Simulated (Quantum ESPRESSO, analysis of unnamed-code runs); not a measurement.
Computed results, one entry a study.

## Vibrations at V_B-H3 in BP (F-43m) from displaced atoms (Quantum ESPRESSO)

The cell holds 34 atoms: 15 B, 16 P and 3 H. Its edges and angles: a = 7.783 Å, b = 7.783 Å, c = 7.783 Å, α = 109.5°, β = 109.5°, γ = 109.5°. It derives from BP. Nearest the centre at fractional (0.250, 0.500, 0.250): H32 at 0.81 Å, H34 at 0.81 Å, H33 at 0.82 Å, P23 at 2.18 Å, P22 at 2.19 Å, P17 at 2.19 Å, P26 at 2.53 Å, B15 at 3.18 Å.

```
method               : Quantum ESPRESSO plane-wave DFT, LDA, GBRV 1.5 LDA potentials; relaxation of all atoms of a defect supercell at fixed charge in a uniform background (and 2 further levels or steps)
program              : Quantum ESPRESSO 7.5 and analysis of the unnamed code runs 0.2.0
settings of one run  : cutoff 612.256 eV, 72 bands, valence B: 3.0, H: 1.0, P: 5.0 e, potential kinds B: us, H: us, P: us, LDA form PZ81
cost                 : 37 runs, 6.5 min in all on 4 MPI ranks of Arm Neoverse V1, shared host (the runs of this entry)
notes                : Limits: harmonic modes at zero temperature, one cell at the zone centre, and LDA’s own bond lengths, which move frequencies by a few per cent; hydrogen in a bridge or a short hydrogen bond is strongly anharmonic, and modes on the outer displaced atoms depend on the cut.
atoms displaced      : 6
highest modes        : 2402, 2379, 2373, 882 cm⁻¹
highest mode lies on : 3 H atoms, share 0.98
```

The highest mode lies at 2402 cm⁻¹, with a share of 0.98 on 3 H atoms. In the relaxed cell the nearest neighbours of H32 are H34 at 1.41 Å, H33 at 1.41 Å and P17 at 1.41 Å.

[Logs are printed without paths, hosts, clocks, repeated set-up lines and the standing remarks that a program may print on its own settings, such as how far it seeks lower states.]

[Hosts, paths, dates, database ids (printed as entryN), source tags and the programs' standing remarks are cut or masked in the printed files.]
